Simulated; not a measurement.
# Simulated STM of Au(110)-(3x1)-Na surface alloy

What would an STM show on Au(110)-(3x1)-Na surface alloy at several biases?

Program: an electronic-structure code. Level of theory: plane-wave DFT, r2SCAN, built-in PAW, in the first sound run; inputs show where later runs differ. Results are calculated unless marked as measured.

## (1) The structure

The cell holds 15 atoms: 14 Au and 1 Na. Its edges and angles: a = 4.080 Å, b = 8.655 Å, c = 23.550 Å, α = 90.0°, β = 90.0°, γ = 90.0°. Vacuum lies along c.

## (2) Relaxation

The structure is relaxed first, because levels and dipoles at a surface follow the positions of the outer atoms.

File input.yaml:

```yaml
crystal:
  lattice:
    - [4.08, 0.0, 0.0]
    - [0.0, 8.6549870017, 0.0]
    - [0.0, 0.0, 23.5499913345]
  atoms:
    - { symbol: Au, position: [0.0, 0.0, 0.3609343154] }
    - { symbol: Au, position: [0.0, 0.33333333, 0.3609343154] }
    - { symbol: Au, position: [0.0, 0.66666667, 0.3609343154] }
    - { symbol: Au, position: [0.5, 0.16666667, 0.4221868999] }
    - { symbol: Au, position: [0.5, 0.5, 0.4221868999] }
    - { symbol: Au, position: [0.5, 0.83333333, 0.4221868999] }
    - { symbol: Au, position: [0.0, 0.0, 0.4834394844] }
    - { symbol: Au, position: [0.0, 0.33333333, 0.4834394844] }
    - { symbol: Au, position: [0.0, 0.66666667, 0.4834394844] }
    - { symbol: Au, position: [0.5, 0.16666667, 0.5446920688] }
    - { symbol: Au, position: [0.5, 0.5, 0.5446920688] }
    - { symbol: Au, position: [0.5, 0.83333333, 0.5446920688] }
    - { symbol: Au, position: [0.0, 0.0, 0.6059446533] }
    - { symbol: Au, position: [0.0, 0.33333333, 0.6059446533] }
    - { symbol: Na, position: [0.0, 0.66666667, 0.6390656846] }
kpoints:
  mp_grid: { grid: [7, 4, 1] }
hamiltonian:
  xc: r2scan
scf:
  occupations: { method: fermi_dirac, width: 0.1 }
  convergence: { dr2_threshold: 1.0e-08 }
efield:
  axis: 3
  dipole_correction: true
  ramp_position: 0.97
  ramp_width: 0.06
relax:
  f_tol: 0.015
  max_steps: 90
  constraints: [{ sites: [0, 1, 2, 3, 4, 5] }]
output:
  write_potential: true
  write_density: true
  volumetric_format: npy
```

The run is started by

```console
$ dft run input.yaml --threads 4 --pin off --max-ram 12288MiB --backend cpu --events-out ev --progress --plain --runs-dir out
```

Numbers of over 12 decimals in the logs are rounded to 6 here.

Output:

```text
Engine: dft, x86_64-unknown-linux-gnu
Pseudopotentials: kind: paw
Pseudopotential: Au, paw, valence charge 19, recommended cutoff 500 eV (meta_gga), Au.paw
Pseudopotential: Na, paw, valence charge 9, recommended cutoff 500 eV (meta_gga), Na.paw
Functional definition: r2SCAN
  parameter k0 = 0.174
  parameter k1 = 0.065
  parameter a1 = 4.9479
  exchange = r2scan_x(k0 = k0, k1 = k1, a1 = a1)
  correlation = r2scan_c
Crystal: 15 atoms, lattice volume = 831.605 Å³
Basis set: ecut = 500 eV, 21201 PW (Γ), exchange–correlation on 120×256×720 points (64 copies of the dense FFT grid, shifted against one another)
Bands: 165, of which v1, the nominal top of the filled ones, is band 138 counted from 1 (137 counted from 0)
Symmetry: 4 space group operations
Space group: Pmm2 (ITA 25), of the structure as read, at distance tolerance 9.4e-5 Å
k-points: 12 of 28
Non-local potential: Au, projectors of the file, l = 0: 3, l = 1: 2, l = 2: 2, l = 3: 1
Non-local potential: Na, projectors of the file, l = 0: 3, l = 1: 2, l = 2: 1
PAW form: soft (Blöchl's): semilocal exchange-correlation on the pseudo side does not see the compensation charge
PAW frozen core: Au, regenerated for the run's functional (the file was generated under x = pbe(κ = 0.804, μ = 0.219515), c = pbe(β = 0.066725))
PAW frozen core: Na, regenerated for the run's functional (the file was generated under x = pbe(κ = 0.804, μ = 0.219515), c = pbe(β = 0.066725))
PAW one-centre angular grid: Au, 590 points (default); XC on 160 Gauss nodes
PAW one-centre angular grid: Na, 302 points (default); XC on 339 of its mesh's 2595 points in the sphere
Initial density: superposition of atomic densities (neutral atoms: chi_scale 0, normalization atom), corrected by the library's trained network
Initial wavefunctions: pseudopotential atomic-orbital guess
Functional: x = r2scan, c = r2scan; τ floored in thin density (d = 2e-4 eV/Å³)
SCF iter   1: F=—  HF=-185774.154352 eV  |F-HF|=—  |Δ(HF+E_count)|=         —  Δρ=8.04e-3  dr2=9.85e-1  dr2_τ=5.17e-2  ethr=1.77e-3  p=0.239 e·Å  D=5.19e-2 V/Å  ΔV_dip=-1.22 eV  dr2_dipole=1.96e-1  V_vac-E_F(+/−)=3.59/4.81 eV  ⟨swp⟩=7.0  Hψ=7952  notcnv=0  defer=117
efield: sawtooth ramp at fractional position 0.9700 (set: `efield.ramp_position`, or a place that a band, a saddle search or an elastic batch's reference lends), width 0.0600; the density the first Hamiltonian is built on has a dipole p = 0.239 e·Å; the dipole correction subtracts the counter field D = 5.19e-2 V/Å, which shifts the + side's vacuum level by -1.22 eV against the − side's; the planar-averaged density in the ramp window peaks in size at 1.5e-5 e/Å³
preconditioner: auto → LDOS  [metal: Δε(μ)=0.046 eV  Ē_g=9.400 eV  σ=0.100 eV  W_gap=0.11  n_scr=184 (ndim 8)  ℏωp=16.3 eV  f_vac=0.626  D(μ)=4.25/eV (n_scr^D=16)  β→1.0]
SCF iter   2: F=—  HF=-185774.307483 eV  |F-HF|=—  |Δ(HF+E_count)|=   1.53e-1  Δρ=9.26e-3  dr2=7.34e-1  dr2_τ=8.57e-2  ethr=3.58e-4  p=0.329 e·Å  D=7.16e-2 V/Å  ΔV_dip=-1.69 eV  dr2_dipole=1.66e-2  V_vac-E_F(+/−)=3.25/4.93 eV  ⟨swp⟩=2.8  Hψ=3918  notcnv=0  defer=169
SCF iter   3: F=—  HF=-185774.091659 eV  |F-HF|=—  |Δ(HF+E_count)|=   2.16e-1  Δρ=9.06e-4  dr2=5.36e-3  dr2_τ=1.16e-3  ethr=2.67e-4  p=0.313 e·Å  D=6.81e-2 V/Å  ΔV_dip=-1.60 eV  dr2_dipole=4.20e-4  V_vac-E_F(+/−)=3.35/4.95 eV  ⟨swp⟩=2.0  Hψ=2890  notcnv=0  defer=169
SCF iter   4: F=—  HF=-185774.092304 eV  |F-HF|=—  |Δ(HF+E_count)|=   6.44e-4  Δρ=2.66e-4  dr2=9.75e-4  dr2_τ=5.42e-5  ethr=1.95e-6  p=0.320 e·Å  D=6.97e-2 V/Å  ΔV_dip=-1.64 eV  dr2_dipole=8.97e-7  V_vac-E_F(+/−)=3.34/4.98 eV  ⟨swp⟩=2.8  Hψ=4064  notcnv=0  defer=169
SCF iter   5: F=—  HF=-185774.092168 eV  |F-HF|=—  |Δ(HF+E_count)|=   1.36e-4  Δρ=1.03e-4  dr2=8.64e-5  dr2_τ=7.88e-6  ethr=3.55e-7  p=0.319 e·Å  D=6.95e-2 V/Å  ΔV_dip=-1.64 eV  dr2_dipole=1.65e-7  V_vac-E_F(+/−)=3.33/4.97 eV  ⟨swp⟩=2.0  Hψ=2786  notcnv=0  defer=169
SCF iter   6: F=—  HF=-185774.092178 eV  |F-HF|=—  |Δ(HF+E_count)|=   9.61e-6  Δρ=2.66e-5  dr2=7.59e-6  dr2_τ=9.64e-7  ethr=3.14e-8  p=0.320 e·Å  D=6.96e-2 V/Å  ΔV_dip=-1.64 eV  dr2_dipole=1.59e-7  V_vac-E_F(+/−)=3.33/4.97 eV  ⟨swp⟩=2.0  Hψ=2978  notcnv=0  defer=169
SCF iter   7: F=—  HF=-185774.092368 eV  |F-HF|=—  |Δ(HF+E_count)|=   1.90e-4  Δρ=8.38e-6  dr2=8.13e-7  dr2_τ=5.98e-8  ethr=2.76e-9  p=0.320 e·Å  D=6.95e-2 V/Å  ΔV_dip=-1.64 eV  dr2_dipole=1.05e-8  V_vac-E_F(+/−)=3.33/4.97 eV  ⟨swp⟩=3.2  Hψ=3726  notcnv=0  defer=169
SCF iter   8: F=—  HF=-185774.092368 eV  |F-HF|=—  |Δ(HF+E_count)|=   1.37e-7  Δρ=2.84e-6  dr2=8.50e-8  dr2_τ=7.02e-9  ethr=2.96e-10  p=0.320 e·Å  D=6.95e-2 V/Å  ΔV_dip=-1.64 eV  dr2_dipole=2.00e-10  V_vac-E_F(+/−)=3.33/4.97 eV  ⟨swp⟩=2.0  Hψ=2762  notcnv=0  defer=169
SCF iter   9: F=-185774.092368 eV  HF=-185774.092368 eV  |F-HF|=5.82e-11  |Δ(HF+E_count)|=   3.80e-8  Δρ=9.40e-7  dr2=9.85e-9  dr2_τ=1.02e-9  ethr=3.64e-12  p=0.320 e·Å  D=6.95e-2 V/Å  ΔV_dip=-1.64 eV  dr2_dipole=9.32e-10  V_vac-E_F(+/−)=3.33/4.97 eV  ⟨swp⟩=10.5  Hψ=13889  notcnv=0
SCF 1 converged in 9 iterations: F = -185774.092368 eV  dr2 = 9.85e-9
  greatest PAW one-centre occupation: 1.003 electrons in one spin orbital (limit 2), on the Au atom at site 11 (counted from 0), in its partial waves of l = 0
relax step   1: F+E_penalty+E_count = -185774.09236819 eV  Δ(F+E_penalty+E_count) = +0.000e0 eV  max|allowed force component| = 7.561e-1 eV/Å  Δτ_max = 0.0000 Å  (9 SCF iters, accepted)
Initial density: handed on by an earlier stage of this run
Initial wavefunctions: those handed on with the density
iter 1 solved again at ethr=6.20e-5 eV; its pass at ethr=3.10e-3 eV (dr2=1.71e-1 eV) is discarded
SCF iter   1: F=—  HF=-185771.625408 eV  |F-HF|=—  |Δ(HF+E_count)|=         —  Δρ=4.03e-3  dr2=1.73e-1  dr2_τ=2.09e1  ethr=6.20e-5  p=0.320 e·Å  D=6.95e-2 V/Å  ΔV_dip=-1.64 eV  dr2_dipole=1.02e-2  V_vac-E_F(+/−)=3.30/4.93 eV  ⟨swp⟩=2.0  Hψ=7986  notcnv=0  defer=166
efield: sawtooth ramp at fractional position 0.9700 (set: `efield.ramp_position`, or a place that a band, a saddle search or an elastic batch's reference lends), width 0.0600; the density the first Hamiltonian is built on has a dipole p = 0.320 e·Å; the dipole correction subtracts the counter field D = 6.95e-2 V/Å, which shifts the + side's vacuum level by -1.64 eV against the − side's; the planar-averaged density in the ramp window peaks in size at 1.2e-5 e/Å³
preconditioner: auto → LDOS  [metal: Δε(μ)=0.061 eV  Ē_g=9.236 eV  σ=0.100 eV  W_gap=0.15  n_scr=184 (ndim 8)  ℏωp=16.3 eV  f_vac=0.627  D(μ)=3.83/eV (n_scr^D=16)  β→1.0]
[...]
SCF iter   5: F=—  HF=-185774.431968 eV  |F-HF|=—  |Δ(HF+E_count)|=   3.23e-6  Δρ=2.06e-5  dr2=5.37e-6  dr2_τ=2.42e-7  ethr=2.18e-8  p=0.280 e·Å  D=6.09e-2 V/Å  ΔV_dip=-1.43 eV  dr2_dipole=3.01e-7  V_vac-E_F(+/−)=3.54/4.97 eV  ⟨swp⟩=2.0  Hψ=2737  notcnv=0  defer=175
SCF iter   6: F=—  HF=-185774.432149 eV  |F-HF|=—  |Δ(HF+E_count)|=   1.81e-4  Δρ=3.11e-6  dr2=9.54e-8  dr2_τ=7.95e-9  ethr=1.95e-9  p=0.280 e·Å  D=6.10e-2 V/Å  ΔV_dip=-1.44 eV  dr2_dipole=2.54e-9  V_vac-E_F(+/−)=3.54/4.97 eV  ⟨swp⟩=2.0  Hψ=3274  notcnv=0  defer=175
SCF iter   7: F=—  HF=-185774.432149 eV  |F-HF|=—  |Δ(HF+E_count)|=   2.49e-8  Δρ=1.22e-6  dr2=2.40e-8  dr2_τ=1.95e-9  ethr=3.47e-11  p=0.280 e·Å  D=6.10e-2 V/Å  ΔV_dip=-1.44 eV  dr2_dipole=1.56e-10  V_vac-E_F(+/−)=3.54/4.97 eV  ⟨swp⟩=3.0  Hψ=4184  notcnv=0  defer=175
SCF iter   8: F=-185774.432149 eV  HF=-185774.432149 eV  |F-HF|=4.37e-10  |Δ(HF+E_count)|=   1.11e-9  Δρ=3.90e-7  dr2=1.92e-9  dr2_τ=1.17e-10  ethr=3.64e-12  p=0.280 e·Å  D=6.10e-2 V/Å  ΔV_dip=-1.44 eV  dr2_dipole=4.19e-11  V_vac-E_F(+/−)=3.54/4.97 eV  ⟨swp⟩=9.2  Hψ=12738  notcnv=0
SCF 5 converged in 8 iterations: F = -185774.432149 eV  dr2 = 1.92e-9
relax step   5: F+E_penalty+E_count = -185774.43214897 eV  Δ(F+E_penalty+E_count) = -1.916e-4 eV  max|allowed force component| = 8.431e-3 eV/Å  Δτ_max = 0.0082 Å  (8 SCF iters, accepted)
NSCF: frozen V_eff on 12 k-points
the band table was solved once a step of the walk had ended and its energy, with any forces and stress, was formed, with the checks that follow a solve (10314 applications of the Hamiltonian). They found nothing against the state; the energy, forces and stress were not computed again (output.eigenvalues in the input reference)
iter 1 solved again at ethr=1.00e-12 eV; its pass at ethr=3.10e-3 eV (dr2=1.92e-9 eV) is discarded
SCF iter   1: F=—  HF=-185774.432149 eV  |F-HF|=—  |Δ(HF+E_count)|=         —  Δρ=3.90e-7  dr2=1.92e-9  dr2_τ=1.17e-10  ethr=1.00e-12  p=0.280 e·Å  D=6.10e-2 V/Å  ΔV_dip=-1.44 eV  dr2_dipole=4.19e-11  V_vac-E_F(+/−)=3.54/4.97 eV  ⟨swp⟩=2.0  Hψ=6994  notcnv=0
efield: sawtooth ramp at fractional position 0.9700 (kept from the solve that this one continues, or follows in the run), width 0.0600; the density the first Hamiltonian is built on has a dipole p = 0.280 e·Å; the dipole correction subtracts the counter field D = 6.10e-2 V/Å, which shifts the + side's vacuum level by -1.44 eV against the − side's; the planar-averaged density in the ramp window peaks in size at 9.7e-6 e/Å³
preconditioner: auto → LDOS  [metal: Δε(μ)=0.053 eV  Ē_g=9.304 eV  σ=0.100 eV  W_gap=0.13  n_scr=184 (ndim 8)  ℏωp=16.3 eV  f_vac=0.629  D(μ)=3.83/eV (n_scr^D=16)  β→1.0]
SCF iter   2: F=-185774.432149 eV  HF=-185774.432149 eV  |F-HF|=1.16e-10  |Δ(HF+E_count)|=  4.37e-10  Δρ=3.72e-7  dr2=1.76e-9  dr2_τ=1.76e-10  ethr=1.00e-12  p=0.280 e·Å  D=6.10e-2 V/Å  ΔV_dip=-1.44 eV  dr2_dipole=2.24e-11  V_vac-E_F(+/−)=3.54/4.97 eV  ⟨swp⟩=9.0  Hψ=12263  notcnv=0
SCF 6 converged in 2 iterations: F = -185774.432149 eV  dr2 = 1.76e-9
NSCF: frozen V_eff on 12 k-points
the band table was solved once a step of the walk had ended and its energy, with any forces and stress, was formed, with the checks that follow a solve (8439 applications of the Hamiltonian). They found nothing against the state; the energy, forces and stress were not computed again (output.eigenvalues in the input reference)
WARN: The output density's exchange-correlation potential varies sharply where the density is thin. Do not read a vacuum level from v_tot or v_xc, or from such a field of the output density. On a cell that repeats whose density bears no net charge and no dipole along the vacuum's axis use v_es (v_loc + v_h of the components); under efield.dipole_correction with no amplitude use v_es + v_field, which holds any externa [...]
SCF converged after 2 iterations
Free energy (F): -185774.432149 eV
Harris-Foulkes:  -185774.432149 eV  (|F-HF|=1.16e-10)
Internal energy: -185774.304358 eV  (E = F + TS)
E sigma→0 (E₀):  -185774.368253 eV
Entropy (-TS):   -0.127791 eV (-8.519 meV/atom)
Fermi energy:    2.987242 eV
Dipole field:    D = 0.060951 V/Å  (p = 0.280116 e·Å, saw-weighted, corrected)
Work function:   Φ+ = 3.5379 eV   Φ− = 4.9733 eV
Levels:          The Fermi level and band energies are counted from a zero that moves with the ramp; work functions are not
--- Per-component energies (eV) ---
  E_band       = -7951.865680
  E_kinetic    = 8592.857538
  E_local      = -394071.561666  (includes V_loc(G=0)·N_el)
  E_nonlocal   = 1179.536407
  E_hartree    = 192846.788654
  E_xc         = -3080.755477
  E_vxc        = -4340.028104  (∫ρ·V_xc dr)
  E_paw        = -136507.953201  (= ΣΔE_a)
  E_vpaw       = -5313.934916  (= ΣTr[D̂ρ^β])
  E_aug_tail   = 0.010129  (compensation charges beyond the density's cutoff)
  E_vtau       = 300.411086  (kinetic-family band-sum trace: ∫τ·v_τ [+ j·A + Jᵃ·Aᵃ] dr)
  E_efield     = 0.008537  (sawtooth field / dipole correction)
  E_vefield    = 7.271001  (∫n·V_field dr)
  E_ewald      = 145269.259521
  E_core_change = -2.494799  (= ΣΔE_core)
  E_smearing   = -0.127791  (= −TS)
  E_closure    = -0.000000  (closes the sum)
  Σ components = -185774.432149   (vs F -185774.432149, Δ=0.00e0)
--- Forces (eV/Å), atoms counted from 1 ---
  atom   1  Au     0.00000000    -0.03695756     0.21816444
  atom   2  Au     0.00000000     0.03695756     0.21816444
  atom   3  Au     0.00000000     0.00000000     0.51406164
  atom   4  Au     0.00000000     0.00000000    -0.40188204
  atom   5  Au     0.00000000     0.23460636    -0.26948283
  atom   6  Au     0.00000000    -0.23460636    -0.26948283
  atom   7  Au     0.00000000     0.00529872    -0.00183880
  atom   8  Au     0.00000000    -0.00529872    -0.00183880
  atom   9  Au     0.00000000     0.00000000    -0.00844387
  atom  10  Au     0.00000000     0.00000000    -0.00114870
  atom  11  Au     0.00000000    -0.00570917     0.00421664
  atom  12  Au     0.00000000     0.00570917     0.00421664
  atom  13  Au     0.00000000     0.00072107    -0.00195036
  atom  14  Au     0.00000000    -0.00072107    -0.00195036
  atom  15  Na     0.00000000     0.00000000    -0.00083384
  max |Σ_I F_I| component: 2.86e-5 eV/Å
--- Band table (eV; the first three rows and the last of 12) ---
  k-point 0: bands = [... 134 lower, 1.1865, 1.3079, 1.4852, 2.8733, 3.0153, 3.5650, 5.5637, 5.8034, ... 23 higher]
  k-point 1: bands = [... 134 lower, 1.4591, 1.6804, 1.9597, 2.3007, 3.6583, 4.0446, 4.6854, 4.9644, ... 23 higher]
  k-point 2: bands = [... 134 lower, 1.7333, 1.7614, 2.9462, 3.0778, 3.6271, 4.0111, 4.0895, 4.3430, ... 23 higher]
  k-point 11: bands = [... 134 lower, 1.7533, 1.8777, 2.8563, 3.1950, 3.5797, 3.6719, 3.7050, 3.9984, ... 23 higher]
--- Relaxed structure (5 steps of the walk, 5 accepted, 0 SCFs on fresh bases) ---
  F+E_penalty+E_count = -185774.43214897 eV   max|allowed force component| = 8.431e-3 eV/Å
  atoms:
    - { symbol: Au, position: [0.0, 1.6666666713405221e-9, 0.3609343154] }
    - { symbol: Au, position: [0.0, 0.333333, 0.3609343154] }
    - { symbol: Au, position: [0.0, 0.666667, 0.3609343154] }
    - { symbol: Au, position: [0.5, 0.166667, 0.4221868999] }
    - { symbol: Au, position: [0.5, 0.500000, 0.4221868999] }
    - { symbol: Au, position: [0.5, 0.833333, 0.4221868999] }
    - { symbol: Au, position: [0, -0.00244182, 0.483026] }
    - { symbol: Au, position: [0, 0.335775, 0.483026] }
    - { symbol: Au, position: [0.0, 0.666667, 0.491874] }
    - { symbol: Au, position: [0.5, 0.166667, 0.548900] }
    - { symbol: Au, position: [0.5, 0.504778, 0.554600] }
    - { symbol: Au, position: [0.5, 0.828555, 0.554600] }
    - { symbol: Au, position: [0, 0.00269231, 0.603367] }
    - { symbol: Au, position: [0, 0.330641, 0.603367] }
    - { symbol: Na, position: [0.0, 0.666667, 0.630672] }
```

Elapsed: 4.2 min, on 4 threads of AMD EPYC 9R14 (Zen 4), shared host; peak memory 5.3 GiB; 16 min of CPU time.

The steps of the relaxation:

```
step  energy less that of the first step (eV)  largest force component (eV/Å)
   1                                   0.0000                          0.7561
   2                                  -0.2931                          0.3213
   3                                  -0.3370                          0.0599
   4                                  -0.3396                          0.0198
   5                                  -0.3398                          0.0084
```

The run keeps the 4 symmetry operations that it works with, so distortions that break them were not tested.

The atoms that moved most (Å):

```
atom     dx      dy      dz  length
Au11  0.000   0.041   0.233   0.237
Au12  0.000  -0.041   0.233   0.237
 Au9  0.000   0.000   0.199   0.199
Na15  0.000   0.000  -0.198   0.198
Au10  0.000   0.000   0.099   0.099
Au13  0.000   0.023  -0.061   0.065
Au14  0.000  -0.023  -0.061   0.065
 Au8  0.000   0.021  -0.010   0.023
```

This step gave:

```
energy at zero smearing        : -185774.3683 eV
work function, upper face      : 3.538 eV
work function, lower face      : 4.973 eV
dipole along the normal        : 0.2801 e·Å
step between the vacuum levels : -1.435 eV
```

The relaxation took 5 steps and lowered the energy by 0.34 eV; the largest force on the free atoms ends at 0.0084 eV/Å.

The work function of the upper face is 3.54 eV.

[end of part 1 of 3]

[Logs are printed without paths, hosts, clocks, repeated set-up lines and the standing remarks that a program may print on its own settings, such as how far it seeks lower states.]

[Hosts, paths, dates, database ids (printed as entryN), source tags and the programs' standing remarks are cut or masked in the printed files.]
